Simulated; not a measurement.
## Phonon-limited resistivity of ScAl3 (Pm-3m)

The plan: relax ScAl3 (Pm-3m), check its phonons, and, if the lattice is stable, compute its Eliashberg function and ρ(T).

Calculated with an electronic-structure code; DFT PBE, scalar-relativistic, plane waves, PAW.

## Step 1: Set-up

It takes space group Pm-3m (No. 221, cubic). Conventional cell: a = 4.088 Å, b = 4.088 Å, c = 4.088 Å, α = 90.00°, β = 90.00°, γ = 90.00°. Nearest to Sc lie 12 Al at 2.89 Å. Nearest to Al lie 4 Sc at 2.89 Å and 8 Al at 2.89 Å. Farther neighbours are not listed.

## Step 2: Relaxing cell and atoms

The structure is brought to rest under this functional.

The input, input.yaml:

```yaml
crystal:
  lattice:
    - [4.08780657, 0.0, 0.0]
    - [0.0, 4.08780657, 0.0]
    - [0.0, 0.0, 4.08780657]
  atoms:
    - { symbol: Sc, position: [0.0, 0.0, 0.0] }
    - { symbol: Al, position: [0.5, 0.0, 0.5] }
    - { symbol: Al, position: [0.0, 0.5, 0.5] }
    - { symbol: Al, position: [0.5, 0.5, 0.0] }
kpoints:
  mp_grid: { grid: [8, 8, 8] }
hamiltonian:
  xc: pbe
scf:
  occupations: { method: gaussian, width: 0.1 }
output:
  forces: true
  stress: true
  eigenvalues: true
relax:
  adjacent_minimum: "off"
  f_tol: 0.005
  max_steps: 80
  cell: { stress_tol: 0.05 }
```

On the command line:

```console
$ dft run input.yaml --threads 4 --pin off --max-ram 10240MiB --backend cpu --events-out ev --progress --plain --runs-dir out
```

Numbers of over 12 decimals in the logs are rounded to 6 here.

What it wrote:

```text
Engine: dft, aarch64-unknown-linux-gnu
Pseudopotentials: kind: paw
Pseudopotential: Sc, paw, valence charge 11, recommended cutoff 420 eV (normal), Sc.paw
Pseudopotential: Al, paw, valence charge 3, recommended cutoff 420 eV (normal), Al.paw
Functional definition: PBE
  parameter kappa = 0.804
  parameter beta = 0.066725
  exchange = pbe_x(kappa = kappa, mu = beta*pi^2/3)
  correlation = pbe_c(beta = beta)
Crystal: 4 atoms, lattice volume = 68.308 Å³
Basis set: ecut = 420 eV, 1357 PW (Γ), exchange–correlation on 60×60×60 points (8 copies of the dense FFT grid, shifted against one another)
Bands: 14, of which v1, the nominal top of the filled ones, is band 10 counted from 1 (9 counted from 0)
Symmetry: 48 space group operations
Space group: Pm-3m (ITA 221), of the structure as read, at distance tolerance 4.1e-5 Å
k-points: 35 of 512
Non-local potential: Sc, projectors of the file, l = 0: 3, l = 1: 2, l = 2: 3, l = 3: 1
Non-local potential: Al, projectors of the file, l = 0: 2, l = 1: 2, l = 2: 1
PAW form: soft (Blöchl's): semilocal exchange-correlation on the pseudo side does not see the compensation charge
PAW one-centre angular grid: Sc, 590 points (default); XC on 64 Gauss nodes
PAW one-centre angular grid: Al, 110 points (default); XC on 64 Gauss nodes
Initial density: superposition of atomic densities (neutral atoms: chi_scale 0, normalization atom), corrected by the library's trained network
Initial wavefunctions: pseudopotential atomic-orbital guess
Functional: x = pbe(κ = 0.804, μ = 0.219515), c = pbe(β = 0.066725)
SCF iter   1: F=—  HF=-3750.138138 eV  |F-HF|=—  |Δ(HF+E_count)|=         —  Δρ=2.88e-3  dr2=1.78e-2  ethr=1.77e-3  ⟨swp⟩=5.3  Hψ=2815  notcnv=0
preconditioner: auto → Kerker (q_TF=auto, 2.223 Å⁻¹)  [metal: Δε(μ)=0.051 eV  Ē_g=5.567 eV  σ=0.100 eV  W_gap=0.28  n_scr=18 (ndim 8)  ℏωp=15.6 eV  f_vac=0.000  D(μ)=1.45/eV (n_scr^D=6)]
SCF iter   2: F=—  HF=-3750.134806 eV  |F-HF|=—  |Δ(HF+E_count)|=   3.33e-3  Δρ=1.47e-3  dr2=3.77e-3  ethr=8.88e-5  ⟨swp⟩=1.0  Hψ=770  notcnv=0
SCF iter   3: F=—  HF=-3750.133839 eV  |F-HF|=—  |Δ(HF+E_count)|=   9.67e-4  Δρ=5.60e-4  dr2=5.93e-4  ethr=1.88e-5  ⟨swp⟩=2.2  Hψ=686  notcnv=0
SCF iter   4: F=—  HF=-3750.133671 eV  |F-HF|=—  |Δ(HF+E_count)|=   1.69e-4  Δρ=1.05e-4  dr2=8.58e-6  ethr=2.96e-6  ⟨swp⟩=2.0  Hψ=683  notcnv=0
SCF iter   5: F=—  HF=-3750.133710 eV  |F-HF|=—  |Δ(HF+E_count)|=   3.96e-5  Δρ=2.10e-5  dr2=2.02e-7  ethr=4.29e-8  ⟨swp⟩=2.1  Hψ=661  notcnv=0
SCF iter   6: F=-3750.133710 eV  HF=-3750.133710 eV  |F-HF|=7.95e-10  |Δ(HF+E_count)|=   5.63e-8  Δρ=2.97e-6  dr2=4.83e-9  ethr=5.00e-10  ⟨swp⟩=5.1  Hψ=2015  notcnv=0
SCF 1 converged in 6 iterations: F = -3750.133710 eV  dr2 = 4.83e-9
  greatest PAW one-centre occupation: 0.998 electrons in one spin orbital (limit 2), on the Sc atom at site 0 (counted from 0), in its partial waves of l = 0
relax step   1: F+E_penalty+E_count = -3750.13371020 eV  Δ(F+E_penalty+E_count) = +0.000e0 eV  max|allowed force component| = 1.845e-30 eV/Å  Δτ_max = 0.0000 Å  P = +1.188 GPa  Ω = 68.308 Å³  (6 SCF iters, dr2 threshold 1.00e-7 eV, accepted)
Crystal: 4 atoms, lattice volume = 69.869 Å³
Initial density: handed on by an earlier stage of this run
Initial wavefunctions: those handed on with the density
iter 1 solved again at ethr=9.84e-6 eV; its pass at ethr=3.10e-3 eV (dr2=1.97e-3 eV) is discarded
SCF iter   1: F=—  HF=-3750.135477 eV  |F-HF|=—  |Δ(HF+E_count)|=         —  Δρ=1.03e-3  dr2=2.02e-3  ethr=9.84e-6  ⟨swp⟩=2.0  Hψ=3269  notcnv=0
preconditioner: auto → Kerker (q_TF=auto, 2.215 Å⁻¹)  [metal: Δε(μ)=0.010 eV  Ē_g=5.517 eV  σ=0.100 eV  W_gap=0.05  n_scr=18 (ndim 8)  ℏωp=15.4 eV  f_vac=0.000  D(μ)=1.71/eV (n_scr^D=6)]
SCF iter   2: F=—  HF=-3750.135026 eV  |F-HF|=—  |Δ(HF+E_count)|=   4.51e-4  Δρ=4.60e-4  dr2=3.32e-4  ethr=9.84e-6  ⟨swp⟩=2.1  Hψ=586  notcnv=0
SCF iter   3: F=—  HF=-3750.134962 eV  |F-HF|=—  |Δ(HF+E_count)|=   6.40e-5  Δρ=1.94e-4  dr2=5.43e-5  ethr=1.66e-6  ⟨swp⟩=2.0  Hψ=672  notcnv=0
SCF iter   4: F=—  HF=-3750.134943 eV  |F-HF|=—  |Δ(HF+E_count)|=   1.94e-5  Δρ=4.11e-5  dr2=1.33e-6  ethr=2.72e-7  ⟨swp⟩=2.0  Hψ=671  notcnv=0
SCF iter   5: F=-3750.134942 eV  HF=-3750.134942 eV  |F-HF|=5.62e-9  |Δ(HF+E_count)|=   4.37e-7  Δρ=5.82e-6  dr2=1.95e-8  ethr=2.00e-9  ⟨swp⟩=5.1  Hψ=2128  notcnv=0
SCF 2 converged in 5 iterations: F = -3750.134942 eV  dr2 = 1.95e-8
relax step   2: F+E_penalty+E_count = -3750.13494221 eV  Δ(F+E_penalty+E_count) = -1.232e-3 eV  max|allowed force component| = 1.241e-30 eV/Å  Δτ_max = 0.0000 Å  P = -0.780 GPa  Ω = 69.869 Å³  energy of the carried Pulay correction = -5.709e-4 eV  (5 SCF iters, dr2 threshold 4.00e-7 eV, accepted)
Crystal: 4 atoms, lattice volume = 69.242 Å³
iter 1 solved again at ethr=1.46e-6 eV; its pass at ethr=3.10e-3 eV (dr2=2.93e-4 eV) is discarded
SCF iter   1: F=—  HF=-3750.136780 eV  |F-HF|=—  |Δ(HF+E_count)|=         —  Δρ=4.06e-4  dr2=3.11e-4  ethr=1.46e-6  ⟨swp⟩=2.1  Hψ=3385  notcnv=0
preconditioner: auto → Kerker (q_TF=auto, 2.218 Å⁻¹)  [metal: Δε(μ)=0.021 eV  Ē_g=5.538 eV  σ=0.100 eV  W_gap=0.12  n_scr=18 (ndim 8)  ℏωp=15.5 eV  f_vac=0.000  D(μ)=1.63/eV (n_scr^D=6)]
SCF iter   2: F=—  HF=-3750.136765 eV  |F-HF|=—  |Δ(HF+E_count)|=   1.54e-5  Δρ=1.81e-4  dr2=4.88e-5  ethr=1.46e-6  ⟨swp⟩=2.1  Hψ=596  notcnv=0
SCF iter   3: F=—  HF=-3750.136745 eV  |F-HF|=—  |Δ(HF+E_count)|=   2.01e-5  Δρ=7.88e-5  dr2=9.45e-6  ethr=2.44e-7  ⟨swp⟩=2.1  Hψ=677  notcnv=0
SCF iter   4: F=-3750.136741 eV  HF=-3750.136741 eV  |F-HF|=1.63e-7  |Δ(HF+E_count)|=   3.28e-6  Δρ=1.85e-5  dr2=2.77e-7  ethr=2.00e-9  ⟨swp⟩=2.8  Hψ=1709  notcnv=0
SCF 3 converged in 4 iterations: F = -3750.136741 eV  dr2 = 2.77e-7
relax step   3: F+E_penalty+E_count = -3750.13674114 eV  Δ(F+E_penalty+E_count) = -1.799e-3 eV  max|allowed force component| = 4.191e-31 eV/Å  Δτ_max = 0.0000 Å  P = -0.016 GPa  Ω = 69.242 Å³  energy of the carried Pulay correction = -3.432e-4 eV  (4 SCF iters, dr2 threshold 4.00e-7 eV, accepted)
Initial wavefunctions: pseudopotential atomic-orbital guess (no wavefunctions were taken with the density)
iter 1 solved again at ethr=1.36e-8 eV; its pass at ethr=3.10e-3 eV (dr2=2.73e-6 eV) is discarded
SCF iter   1: F=—  HF=-3750.137055 eV  |F-HF|=—  |Δ(HF+E_count)|=         —  Δρ=2.48e-5  dr2=2.68e-7  ethr=1.36e-8  ⟨swp⟩=2.9  Hψ=4111  notcnv=0
preconditioner: auto → Kerker (q_TF=auto, 2.218 Å⁻¹)  [metal: Δε(μ)=0.024 eV  Ē_g=5.538 eV  σ=0.100 eV  W_gap=0.13  n_scr=18 (ndim 8)  ℏωp=15.5 eV  f_vac=0.000  D(μ)=1.65/eV (n_scr^D=6)]
SCF iter   2: F=—  HF=-3750.137108 eV  |F-HF|=—  |Δ(HF+E_count)|=   5.28e-5  Δρ=1.32e-5  dr2=7.51e-8  ethr=1.34e-9  ⟨swp⟩=2.0  Hψ=704  notcnv=0
SCF iter   3: F=—  HF=-3750.137108 eV  |F-HF|=—  |Δ(HF+E_count)|=   3.67e-8  Δρ=3.19e-6  dr2=7.81e-9  ethr=3.76e-10  ⟨swp⟩=2.0  Hψ=700  notcnv=0
SCF iter   4: F=—  HF=-3750.137108 eV  |F-HF|=—  |Δ(HF+E_count)|=   1.24e-9  Δρ=5.63e-7  dr2=1.13e-10  ethr=3.91e-11  ⟨swp⟩=2.4  Hψ=719  notcnv=0
SCF iter   5: F=-3750.137108 eV  HF=-3750.137108 eV  |F-HF|=1.36e-12  |Δ(HF+E_count)|=  1.22e-10  Δρ=5.64e-8  dr2=9.53e-13  ethr=1.00e-12  ⟨swp⟩=4.0  Hψ=1512  notcnv=0
SCF 4 converged in 5 iterations: F = -3750.137108 eV  dr2 = 9.53e-13
relax step   4: F+E_penalty+E_count = -3750.13710782 eV  Δ(F+E_penalty+E_count) = -3.667e-4 eV  max|allowed force component| = 3.369e-31 eV/Å  Δτ_max = 0.0000 Å  P = -0.010 GPa  Ω = 69.242 Å³  stress off target by 1.01e-2 GPa  SCF on the basis re-selected at this cell (its energy is not comparable with the rows above)  (5 SCF iters)
basis re-selected at this cell: Δ(F+E_penalty+E_count) = -3.667e-4 eV, ΔP = +0.006 GPa vs the last step (what re-selecting the basis moved, of the pressure what is left beyond the Pulay correction that the steps carried, after the strain that the cell walked since its last selection, with what the two solves' SCF thresholds leave and, on support functions, any second-order correction that the steps lacked; it is no m [...]
SCF converged after 5 iterations
Free energy (F): -3750.137108 eV
Harris-Foulkes:  -3750.137108 eV  (|F-HF|=1.36e-12)
Internal energy: -3750.128863 eV  (E = F + TS)
E sigma→0 (E₀):  -3750.132985 eV
Entropy (-TS):   -0.008245 eV (-2.061 meV/atom)
Fermi energy:    9.128990 eV
--- Per-component energies (eV) ---
  E_band       = -127.999197
  E_kinetic    = 332.429607
  E_local      = -1011.697339  (includes V_loc(G=0)·N_el)
  E_nonlocal   = 114.665354
  E_hartree    = 391.354892
  E_xc         = -224.812942
  E_vxc        = -217.795707  (∫ρ·V_xc dr)
  E_paw        = -2358.426489  (= ΣΔE_a)
  E_vpaw       = -128.310919  (= ΣTr[D̂ρ^β])
  E_aug_tail   = 0.000003  (compensation charges beyond the density's cutoff)
  E_ewald      = -993.641948
  E_smearing   = -0.008245  (= −TS)
  E_closure    = -0.000000  (closes the sum)
  Σ components = -3750.137108   (vs F -3750.137108, Δ=0.00e0)
--- Forces (eV/Å), atoms counted from 1 ---
  atom   1  Sc    -0.00000000     0.00000000     0.00000000
  atom   2  Al     0.00000000     0.00000000     0.00000000
  atom   3  Al    -0.00000000     0.00000000     0.00000000
  atom   4  Al     0.00000000    -0.00000000    -0.00000000
  max |Σ_I F_I| component: 4.93e-31 eV/Å
--- Stress (GPa, compression-positive) ---
       -0.010100       0.000000      -0.000000
        0.000000      -0.010100      -0.000000
       -0.000000      -0.000000      -0.010100
  P = ⅓ Tr σ = -0.0101 GPa (-0.101 kbar)
--- Band table (eV; the first three rows and the last of 35) ---
  k-point 0: bands = [... 6 lower, 6.4983, 7.2927, 7.2927, 7.2927, 10.3544, 10.3995, 10.3995, 10.3995]
  k-point 1: bands = [... 6 lower, 6.6112, 7.3125, 7.3125, 7.9887, 10.3160, 10.3160, 10.4433, 10.9192]
  k-point 2: bands = [... 6 lower, 6.9336, 7.3569, 7.3569, 8.7852, 10.1689, 10.1689, 10.5546, 11.4536]
  k-point 34: bands = [... 6 lower, 4.3255, 4.6748, 6.1584, 6.1584, 6.1584, 10.0280, 11.6871, 11.6871]
--- Relaxed structure (3 steps of the walk, 3 accepted, 1 SCFs on fresh bases) ---
  F+E_penalty+E_count = -3750.13710782 eV   max|allowed force component| = 3.369e-31 eV/Å   (the final SCF, on the basis selected at the relaxed cell)
  cell:  # Å, volume = 69.2422 Å³
    - [4.106359, 0, 0]
    - [0, 4.106359, 0]
    - [0, 0, 4.106359]
  atoms:
    - { symbol: Sc, position: [0, 0, 0] }
    - { symbol: Al, position: [0.5, 0, 0.5] }
    - { symbol: Al, position: [0, 0.5, 0.5] }
    - { symbol: Al, position: [0.5, 0.5, 0] }
```

Elapsed: 2.1 s, on 4 threads of Arm Neoverse V2, shared host; peak memory 0.38 GiB; 7.5 s of CPU time.

Relaxation path:

| step | energy less that of the first step (eV) | largest force component (eV/Å) | pressure (GPa) | volume (Å³) |
| --- | --- | --- | --- | --- |
| 1 | 0.0000 | 0.0000 | 1.19 | 68.31 |
| 2 | -0.0012 | 0.0000 | -0.78 | 69.87 |
| 3 | -0.0030 | 0.0000 | -0.02 | 69.24 |
| 4* | -0.0034 | 0.0000 | -0.01 | 69.24 |

Relaxation steps marked * repeat the geometry before them on a plane-wave basis chosen anew for their cell, so energy and pressure can jump there.

The run keeps the 48 symmetry operations that it works with, so distortions that break them were not tested.

| conventional cell, symmetrised | before | after | change |
| --- | --- | --- | --- |
| a (Å) | 4.088 | 4.106 | +0.5 % |
| b (Å) | 4.088 | 4.106 | +0.5 % |
| c (Å) | 4.088 | 4.106 | +0.5 % |
| volume (Å³/atom) | 17.08 | 17.31 | +1.4 % |

The relaxed structure:

```xyz
4
Lattice="4.1064 0.0000 0.0000 0.0000 4.1064 0.0000 0.0000 0.0000 4.1064" Properties=species:S:1:pos:R:3 pbc="T T T"
Sc    0.0000    0.0000    0.0000
Al    2.0532    0.0000    2.0532
Al    0.0000    2.0532    2.0532
Al    2.0532    2.0532    0.0000
```

Numbers from this step:

```
pressure          : -0.01010 GPa
volume per atom   : 17.31 Å³
metallic on mesh  : yes
gap on the k-mesh : 0 eV
```

The largest force is now zero by symmetry and the largest stress component 0.010 GPa, small enough for phonons.

## Step 3: Phonons: q 2×2×2, k 4×4×4

Couplings are defined for a stable lattice alone, so phonons come first.

The input, input.yaml:

```yaml
crystal:
  lattice:
    - [4.1063592485, 0.0, 0.0]
    - [0.0, 4.1063592485, 0.0]
    - [0.0, 0.0, 4.1063592485]
  atoms:
    - { symbol: Sc, position: [0.0, 0.0, 0.0] }
    - { symbol: Al, position: [0.5, 0.0, 0.5] }
    - { symbol: Al, position: [0.0, 0.5, 0.5] }
    - { symbol: Al, position: [0.5, 0.5, 0.0] }
kpoints:
  mp_grid: { grid: [4, 4, 4] }
hamiltonian:
  xc: pbe
scf:
  occupations: { method: methfessel_paxton, width: 0.2 }
output:
  eigenvalues: true
phonons:
  method: dfpt
  qmesh: [2, 2, 2]
  temperatures: { t_max: 1000, t_step: 50 }
  qpath:
    path:
      - [[0.0, 0.0, 0.0], [0.0, 0.5, 0.0], [0.5, 0.5, 0.0], [0.0, 0.0, 0.0], [0.5, 0.5, 0.5], [0.0, 0.5, 0.0]]
      - [[0.5, 0.5, 0.5], [0.5, 0.5, 0.0]]
    npoints: 10
```

What it wrote:

```text
[...]
Crystal: 4 atoms, lattice volume = 69.242 Å³
Basis set: ecut = 420 eV, 1357 PW (Γ), exchange–correlation on 60×60×60 points (8 copies of the dense FFT grid, shifted against one another)
Bands: 14, of which v1, the nominal top of the filled ones, is band 10 counted from 1 (9 counted from 0)
Symmetry: 48 space group operations
k-points: 10 of 64
[...]
SCF iter   1: F=—  HF=-3750.012739 eV  |F-HF|=—  |Δ(HF+E_count)|=         —  Δρ=2.37e-3  dr2=9.20e-3  ethr=1.77e-3  ⟨swp⟩=4.8  Hψ=759  notcnv=0
[...]
SCF iter   8: F=-3750.010834 eV  HF=-3750.010834 eV  |F-HF|=0.00e0  |Δ(HF+E_count)|=  2.09e-11  S|Δr|=    0.00e0  Δρ=5.13e-8  dr2=1.78e-12  ethr=1.00e-12  ⟨swp⟩=4.9  Hψ=515  notcnv=0
the search or the solves at the SCF's close seem to have found levels that the self-consistency loop had missed (the run counts 1). By its estimate they hold under 1e-12 electrons; where the run keeps them, the occupations were computed again with them
SCF 1 converged in 8 iterations: F = -3750.010834 eV  dr2 = 1.78e-12
[...]
SCF iter   1: F=—  HF=-3750.010836 eV  |F-HF|=—  |Δ(HF+E_count)|=         —  Δρ=1.70e-7  dr2=1.52e-11  ethr=2.58e-8  ⟨swp⟩=3.0  Hψ=1129  notcnv=0
eigensolver tolerance schedule: the retry pair's looser diagonalisation over-reported the residual by 338492.57 of it (diagonalisation noise at an unbounded share of the residual, at the tolerance the schedule requests for it); recorded, not acted on — ethr = c·dr2/N_el stays at c = 1.0e-1
[...]
SCF iter   2: F=—  HF=-3750.010834 eV  |F-HF|=—  |Δ(HF+E_count)|=   2.51e-6  S|Δr|=    0.00e0  Δρ=1.02e-7  dr2=7.07e-12  ethr=1.00e-12  ⟨swp⟩=1.9  Hψ=485  notcnv=0
SCF iter   3: F=-3750.010834 eV  HF=-3750.010834 eV  |F-HF|=9.09e-13  |Δ(HF+E_count)|=  4.55e-13  S|Δr|=    0.00e0  Δρ=5.06e-8  dr2=1.37e-12  ethr=1.00e-12  ⟨swp⟩=1.0  Hψ=320  notcnv=0
SCF 2 converged in 3 iterations: F = -3750.010834 eV  dr2 = 1.37e-12
phonons: the bands overlap, so this run is a metal and interpolates without the dipole-dipole term. If the crystal is really an insulator or semiconductor, its LO-TO splitting is missing
NSCF: frozen V_eff on 10 k-points
[...]
DFPT response loops at q = (0, 0, 0) (fractional): preconditioner auto → Kerker (q_TF=auto, 2.218 Å⁻¹) (partly filled bands, converged f_vac=0.000); β = 1.00, the filter's whole step (`scf.mixing.beta` (0.50) is not read by the response loops under this deck's `scf.mixing.preconditioner`; to damp them name `kerker` or `kerker_dos`, under which they read `scf.mixing.beta`, and type it under 1.00, their step now; both keys bind the ground state too); Broyden in place of MSR1
[...]
SCF converged after 8 iterations
Stability not checked: this state was not tested for a lower state beside it, because cold or Methfessel-Paxton smearing, or corrected tetrahedra, fill the levels in a way that the test cannot read (fill_not_monotonic; see scf.lower_state_search)
Free energy (F): -3750.010834 eV
[...]
Internal energy: -3749.989295 eV  (E = F + TS)
E sigma→0 (E₀):  -3750.005449 eV
Entropy (-TS):   -0.021539 eV (-5.385 meV/atom)
Fermi energy:    9.118067 eV
[...]
--- Band table (eV; the first three rows and the last of 10) ---
  k-point 0: bands = [... 6 lower, 6.4893, 7.2964, 7.2964, 7.2964, 10.3676, 10.3831, 10.3831, 10.3831]
  k-point 1: bands = [... 6 lower, 6.9236, 7.3584, 7.3584, 8.7820, 10.1590, 10.1590, 10.5372, 11.4496]
  k-point 2: bands = [... 6 lower, 7.4075, 7.4075, 7.6468, 9.8869, 10.0770, 10.0770, 10.4566, 10.7094]
  k-point 9: bands = [... 6 lower, 4.3266, 4.6969, 6.1524, 6.1524, 6.1524, 10.0156, 11.6642, 11.6642]
--- Phonons (Γ-DFPT): 3 representative perturbations + reference (Σ response iterations 9) ---
  ASR residual: 5.722e-5 → 0.000e0 eV/Å²; symmetrization residual: 3.094e-6 eV/Å²
  ASR residual per site (eV/Å²): 3.58e-5 5.72e-5 5.72e-5 5.72e-5
  Γ frequencies (cm⁻¹): 0.00 0.00 0.00 226.32 226.32 226.32 252.87 252.87 252.87 324.19 324.19 324.19
--- Phonons (arbitrary-q DFPT): 4 irreducible q on the 2×2×2 mesh ---
  q = [0.0000, 0.0000, 0.0000] (star 1, of the zone-centre solve; hermiticity 6.72e-7, symmetrization 4.09e-13): 0.00 0.00 0.00 226.32 226.32 226.32 252.87 252.87 252.87 324.19 324.19 324.19
  q = [0.0000, 0.0000, -0.5000] (star 3, 7 solved perturbations in 171 linear systems a pass and spin channel, the states on 27 of 64 k-point pairs; hermiticity 1.23e-6, symmetrization 6.48e-14): 155.75 155.75 161.44 179.47 179.47 218.03 230.51 259.35 266.61 266.61 290.90 290.90
[...]
sum rule: each row above includes the acoustic sum rule's correction from the zone centre's row sums; it moved no ω² by more than (0.76 cm⁻¹)²
  mesh force constants: q→R imaginary residual 1.36e-17; ASR residual 5.722e-5 → 0.000e0 eV/Å²; symmetrization residual 9.770e-15 eV/Å²
  interpolated dispersion: 62 rows × 12 modes
  density of states and harmonic sums: on the 16×16×16 q-mesh, interpolated from the force constants of a 2×2×2 supercell (no non-analytic term)
  largest difference from the sums on the solved wave vectors: F 1.43e-1 eV, S 2.05e-4 and C_V 6.29e-5 eV/K
  zero-point energy: 0.161263 eV/cell   skipped modes (ω ≤ 0): 10, of them read as no rigid motion or as one in doubt: 7 (2.124e-2 modes/cell left out, lowest -77.19 cm⁻¹)   left out of the sums: 1.83e-3 of the cell's modes: C_V's classical limit lies that fraction below 3 k_B per atom; for a crystal, a wire or a layer, F and S can be off by more, and a phonons.interpolated_qmesh denser along its periods is the remedy for the sampling
```

It took 13 s on 4 threads; peak memory 0.46 GiB.

Numbers from this step:

| Quantity | Value |
| --- | --- |
| share of imaginary modes in the plain interpolation between solved wavevectors | 0.0023 |
| highest frequency, solved or plainly interpolated | 324.2 cm⁻¹ |

Solved on the 2×2×2 mesh alone; all other wavevectors are interpolated. Phonon branches along the path, in cm⁻¹:

| point | branch 1 | branch 2 | branch 3 | branch 4 | branch 9 | branch 10 | branch 11 | branch 12 |
| --- | --- | --- | --- | --- | --- | --- | --- | --- |
| Γ | 0 | 0 | 0 | 226 | 253 | 324 | 324 | 324 |
| halfway | 88 | 88 | 102 | 216 | 256 | 291 | 310 | 310 |
| X | 156 | 156 | 161 | 180 | 267 | 267 | 291 | 291 |
| halfway | 118 | 149 | 158 | 187 | 262 | 277 | 277 | 298 |
| M | -77 | 153 | 153 | 157 | 242 | 292 | 295 | 295 |
| halfway | 89 | 128 | 140 | 185 | 259 | 290 | 298 | 298 |
| Γ | 0 | 0 | 0 | 226 | 253 | 324 | 324 | 324 |
| halfway | 120 | 120 | 170 | 192 | 248 | 269 | 304 | 304 |
| R | 118 | 118 | 164 | 164 | 232 | 314 | 314 | 314 |
| halfway | 148 | 154 | 154 | 162 | 247 | 279 | 289 | 310 |
| X | 156 | 156 | 161 | 180 | 267 | 267 | 291 | 291 |
| jump to R | 118 | 118 | 164 | 164 | 232 | 314 | 314 | 314 |
| halfway | 104 | 139 | 158 | 158 | 236 | 303 | 303 | 307 |
| M | -77 | 153 | 153 | 157 | 242 | 292 | 295 | 295 |

Lowest modes at the softest wavevector of the mesh. The modes at q = (0.500, 0.000, 0.500) (shares of kinetic energy by element, %) (negative means imaginary):

| mode | frequency (cm⁻¹) | Sc % | Al % |
| --- | --- | --- | --- |
| 1 | -77.2 | 0 | 100 |
| 2 | 152.8 | 80 | 20 |
| 3 | 152.8 | 80 | 20 |
| 4 | 156.7 | 0 | 100 |
| 5 | 219.7 | 0 | 100 |
| 6 | 221.0 | 0 | 100 |

Displacements in mode 1 (-77.2 cm⁻¹), the largest set to 1, in the home cell:
```
Sc1 0.00 0.00 0.00
Al2 0.00 0.00 0.00
Al3 1.00 0.00 0.00
Al4 0.00 0.00 1.00
```

Displacements in mode 3 (152.8 cm⁻¹), the largest set to 1, in the home cell:
```
Sc1 0.00 0.00 1.00
Al2 0.65 0.00 0.00
Al3 0.00 0.00 0.00
Al4 0.00 0.00 0.00
```

Among the solved wavevectors the lowest mode, translations apart, is -77.2 cm⁻¹, imaginary.

(Part 1 of 3 ends here.)

[Logs are printed without paths, hosts, clocks, repeated set-up lines and the standing remarks that a program may print on its own settings, such as how far it seeks lower states.]

[Hosts, paths, dates, database ids (printed as entryN), source tags and the programs' standing remarks are cut or masked in the printed files.]
